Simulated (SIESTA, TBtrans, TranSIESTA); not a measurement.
# 5 layers of CaO(001) between Li(100) leads: electron transport, part 3 of 6

Wanted: T(E) and the current-voltage curve of 5 layers of CaO(001) between Li(100) leads. The current runs along the third cell vector; the first and last atoms are layers of the leads.

SIESTA 5.4.2, TranSIESTA 5.4.2 and TBtrans 5.4.2; LDA, numerical atomic orbitals (SZP), PseudoDojo norm-conserving files converted to PSML; Green functions with half-infinite leads (the session's first sound run).

So far. Step 2 (The electrode): SIESTA lists orbital radii in bohr. The longest on the lead's atoms, 9.02 bohr, is 4.77 Å, so two such orbitals overlap up to 9.55 Å; the nearest atoms of layers two apart are 8.94 Å apart. The projectors of the pseudopotentials let the Hamiltonian reach a little farther than the overlap. Step 3 (Self-consistent junction, 0 V): The open region is not held to a fixed charge; it ends 0.0019 electron over neutrality, which is small.

## Step 4: Transmission at zero bias

This step: LDA, numerical atomic orbitals (SZP), PseudoDojo norm-conserving files converted to PSML; open system by non-equilibrium Green functions (TBtrans 5.4.2).

With the Hamiltonian fixed, the transmission follows on an energy grid along the real axis; no further self-consistency is needed.

File TBT.fdf:

```
TS.Voltage 0 eV
%block TBT.k
  14 0 0 0.0
  0 14 0 0.0
  0 0 1 0.0
%endblock TBT.k
%block TBT.Contour.line
  from -1.02 eV to 1.02 eV
  delta 0.04 eV
  method mid-rule
%endblock TBT.Contour.line
TBT.T.Bulk true
TBT.DOS.Gf true
TBT.T.Eig 0
TBT.Elecs.Eta 0.0001 eV
%include DEV.fdf
```

Launch:

```console
$ OMP_NUM_THREADS=1 mpirun -n 4 tbtrans TBT.fdf > main.tbt0.out
```

Output:

```text
[set-up: chosen lines alone; mixer, timer, moment and ruler lines and repeats of a warning are left out throughout]
                           *  WELCOME TO TBtrans  *
reinit: Reading from file TBT.fdf
reinit: System Label: DEV
tbt: Number of transport k-points = 100
tbt: Electronic temperature (reference)             =  300.0000 K
tbt: No applied bias
tbt:           >> Electrodes <<
tbt: >> Left
tbt:   Chemical shift                               =    0.000000 eV
tbt:   Electronic temperature                       =  300.000000 K
tbt:   Electrode self-energy imaginary Eta          =  0.1000E-03 eV
tbt: >> Right
tbt:   Chemical shift                               =    0.000000 eV
tbt:   Electronic temperature                       =  300.000000 K
tbt:   Electrode self-energy imaginary Eta          =  0.1000E-03 eV
ts:              >> TBtrans contour <<
 Left principal cell is extending out with 64 elements:
    Atom 4 connects with atom 1
    Orbital 19 connects with orbital 4
    Hamiltonian value: |H(19,1964)|@R=2 =  0.282E-02 eV
    Overlap          :  S(19,1964)|@R=2 = -0.951E-05
 Right principal cell is extending out with 64 elements:
    Atom 1 connects with atom 4
    Orbital 4 connects with orbital 19
    Hamiltonian value: |H(4,2959)|@R=-2 =  0.282E-02 eV
    Overlap          :  S(4,2959)|@R=-2 = -0.951E-05
Region (15): [A]-device
  [ 5 -- 19 ]
  [ 1 -- 4 ]
  [ 20 -- 23 ]
  [ 16 -- 19 ]
Region (3): [TRI] device region
tbt: [memory] sum of electrode and sparse: 2.169 MB
tbt: Estimated file size of DEV.TBT.nc: 2.984 MB
[...]
Currents (ensure entire Fermi function window):
Left -> Right, V [V] / I [A]:  0.00000     V /  0.00000     A
Left -> Right, V [V] / P [W]:  0.00000     V /  0.00000     W
```

It took 5.7 s on 4 MPI ranks of Arm Neoverse V1, shared host; peak memory 0.17 GiB.

Numbers from this step:

* transmission at the Fermi level: 0.001177
* open channels of the lead: 1.229
* conductance: 0.001190 G₀
* conductance per area: 7.79e11 S/m²
* thermopower: -18.62 μV/K

One spin. Table of transmission by energy, zero at the Fermi level:

```csv
energy (eV),transmission
-1.000,3.1e-4
-0.920,3.3e-4
-0.800,3.5e-4
-0.720,3.8e-4
-0.600,4.2e-4
-0.520,4.6e-4
-0.440,5.1e-4
-0.320,6.1e-4
-0.240,7.0e-4
-0.160,8.2e-4
-0.040,0.00107
0.000,0.00118
0.040,0.00130
0.160,0.00183
0.240,0.00238
0.320,0.00317
0.440,0.00517
0.520,0.00741
0.600,0.0108
0.720,0.0187
0.800,0.0260
0.920,0.0380
1.000,0.0443
```

At the mean Fermi level; k in fractions of b1, b2. Transmission by k, the first 40 of 100 rows:

```csv
k1,k2,weight,t
-0.4286,0,0.0102,1.84e-5
-0.3571,0,0.0102,4.02e-6
-0.2857,0,0.0102,3.39e-8
-0.2143,0,0.0102,1.55e-4
-0.1429,0,0.0102,0.002984
-0.07143,0,0.0102,0.02372
0,0,0.005102,0.0538
0.5,0,0.005102,4.86e-5
-0.4286,0.07143,0.0102,3.40e-6
-0.3571,0.07143,0.0102,4.14e-6
-0.2857,0.07143,0.0102,2.76e-8
-0.2143,0.07143,0.0102,1.34e-4
-0.1429,0.07143,0.0102,0.001991
-0.07143,0.07143,0.0102,0.01207
0,0.07143,0.0102,0.02372
0.07143,0.07143,0.0102,0.01207
0.1429,0.07143,0.0102,0.001991
0.2143,0.07143,0.0102,1.34e-4
0.2857,0.07143,0.0102,2.76e-8
0.3571,0.07143,0.0102,4.14e-6
0.4286,0.07143,0.0102,3.40e-6
0.5,0.07143,0.0102,1.23e-6
-0.4286,0.1429,0.0102,9.02e-6
-0.3571,0.1429,0.0102,8.86e-8
-0.2857,0.1429,0.0102,1.43e-6
-0.2143,0.1429,0.0102,7.75e-5
-0.1429,0.1429,0.0102,5.93e-4
-0.07143,0.1429,0.0102,0.001991
0,0.1429,0.0102,0.002984
0.07143,0.1429,0.0102,0.001991
0.1429,0.1429,0.0102,5.93e-4
0.2143,0.1429,0.0102,7.75e-5
0.2857,0.1429,0.0102,1.43e-6
0.3571,0.1429,0.0102,8.86e-8
0.4286,0.1429,0.0102,9.02e-6
0.5,0.1429,0.0102,9.72e-6
-0.4286,0.2143,0.0102,2.10e-5
-0.3571,0.2143,0.0102,1.99e-7
-0.2857,0.2143,0.0102,1.59e-7
-0.2143,0.2143,0.0102,1.79e-5
```

Mulliken DOS an atom, one spin over height of the atomic layer and energy from the Fermi level.

Ten even steps from '_' (0.001 states/eV) to '@' (0.342 states/eV), each cell a mean:
```
++**__________++##**
****__________**##**
####..________##@@%%
****__________**%%##
****__________**%%##
****__________**%%##
**##..________**%%**
##%%..______..##@@**
##%%..______..##@@**
####..______..##%%**
####..______..**%%**
####..______..**%%++
****..______..**##++
****..________****==
++++..________++**==
++++__________++**--
++++__________++++--
++==__________++++--
++==__________==++--
====__________==++--
====__________==++--
==--__________==++==
```
Columns: height of the atomic layer (Å) from 7.74 to 26.6 (not evenly spaced); rows upwards: energy from the Fermi level (eV) from -1 to 1.

One spin. Table of open channels of the lead by energy, zero at the Fermi level:

energy (eV), open channels of the lead and a bar from the least value:
```
   -1.000       0.90 
   -0.920       0.90 
   -0.800       0.94 ###
   -0.720       0.94 ###
   -0.600       0.98 ######
   -0.520       0.98 ######
   -0.440       1.03 #########
   -0.320       1.09 ##############
   -0.240       1.15 ##################
   -0.160       1.19 #####################
   -0.040       1.23 ########################
    0.000       1.23 ########################
    0.040       1.23 ########################
    0.160       1.31 ##############################
    0.240       1.30 #############################
    0.320       1.26 ##########################
    0.440       1.28 ############################
    0.520       1.22 #######################
    0.600       1.26 ##########################
    0.720       1.24 #########################
    0.800       1.20 ######################
    0.920       1.04 ##########
    1.000       1.04 ##########
```

One spin; device region. Density of states, device against energy, zero at the Fermi level; read off at these points:

```csv
energy (eV),"density of states, device (states/eV)"
-1.000,0.889
-0.960,0.908
-0.880,0.916
-0.840,0.911
-0.800,0.920
-0.720,0.947
-0.680,0.978
-0.640,0.985
-0.560,0.985
-0.520,0.982
-0.440,1.02
-0.400,1.04
-0.360,1.09
-0.280,1.13
-0.240,1.20
-0.200,1.23
-0.120,1.28
-0.080,1.31
-0.040,1.37
0.000,1.39
0.040,1.41
0.080,1.42
0.120,1.44
0.200,1.52
0.240,1.51
0.280,1.52
0.360,1.52
0.400,1.44
0.440,1.35
0.520,1.36
0.560,1.38
0.640,1.36
0.680,1.40
0.720,1.46
0.800,1.70
0.840,1.59
0.880,1.25
0.960,1.24
1.000,1.28
```

The conductance is 0.00119 G0. The thermopower is negative, since T(E) rises through the Fermi level. By hand: With G0 = 2e²/h = 77.48 µS, G = 0.00119 × 77.48 µS = 0.0922 µS, a resistance of 10.8 MΩ a cell. Mott's formula S = −(π²k²T/3e) d ln T/dE has the factor 7.33 µV/K × eV at 300 K; T(−0.05 eV) = 0.001044 and T(+0.05 eV) = 0.001341 give a slope of 2.50 per eV and S ≈ -18.3 µV/K, against -18.6 from the full integral. Per area that is a resistance of 1.28 Ω µm². The largest transmission lies at normal incidence, 0.054.

(Continued in part 4 of 6.)

[Logs are printed without paths, hosts, clocks, repeated set-up lines and the standing remarks that a program may print on its own settings, such as how far it seeks lower states.]

[Hosts, paths, dates, database ids (printed as entryN), source tags and the programs' standing remarks are cut or masked in the printed files.]

[The hand estimate by Mott's formula is printed only where it lies within 25 % of the full integral.]
